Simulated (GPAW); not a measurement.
Two runs on BP (honeycomb monolayer).

The cell holds 2 atoms: 1 B and 1 P. Cell: a = 3.216 Å, b = 3.216 Å, c = 11.400 Å, α = 90.0°, β = 90.0°, γ = 120.0°. Vacuum lies along c.

```
B P
1.0
     3.21618    0.00000    0.00000
    -1.60809    2.78529    0.00000
     0.00000    0.00000   11.40000
B P
1 1
Cartesian
  0.0000 1.8569 5.7000
  1.6081 0.9284 5.7000
```

The structure was relaxed with PBE. The runs that relaxed it are not among those shown.

The first (GPAW, one-shot HSE06 on PBE, PAW, 12×12×1 mesh, static) moved the gap on the mesh from 0.90 eV to 1.36 eV.

Q: What gap does the second give (GPAW, G0W0 on PBE, extrapolated in the cutoff, PAW, 12×12×1 mesh, screening to 100 eV, full frequency, Hilbert transform)?

1.76 eV, that is +0.40 eV from the first. The hybrid holds a fixed share of exchange, while G0W0 computes the screening of this system.

These stock PAW sets were not made for GW.

In the G0W0, extrapolated in the cutoff run levels were corrected at 2 k points alone, so a gap called «on the mesh» is the least over those, and an edge elsewhere would be missed.

Wall times in the study that this comes from, which may hold more runs than are used here (GPAW, BP, 2 atoms, k-mesh 12×12×1, cutoff 600 eV), all on 8 MPI ranks of AMD EPYC 7R43 (Zen 3), shared host:

| run | level | bands | screening cutoff | frequencies | wall time |
| --- | --- | --- | --- | --- | --- |
| SCF | PBE | – | – | – | 8.7 s |
| states at fixed density | PBE | 241 | – | – | 82 s |
| hybrid levels | HSE06 on PBE | – | – | – | 5.3 s |
| G0W0 | PBE | – | 100 eV | full frequency | 8.1 min |

Each time is that of one step. Some steps read the files of earlier runs, which need not all be listed here.

[Paths, hosts, dates, memory and timing lines, banners, echoed tables and standing remarks are left out of the program output.]

[Logs are printed without paths, hosts, clocks, repeated set-up lines and the standing remarks that a program may print on its own settings, such as how far it seeks lower states.]

[Runs of the session that timed out or met a known fault of the program may be left out.]

[Hosts, paths, dates, database ids (printed as entryN), source tags and the programs' standing remarks are cut or masked in the printed files.]
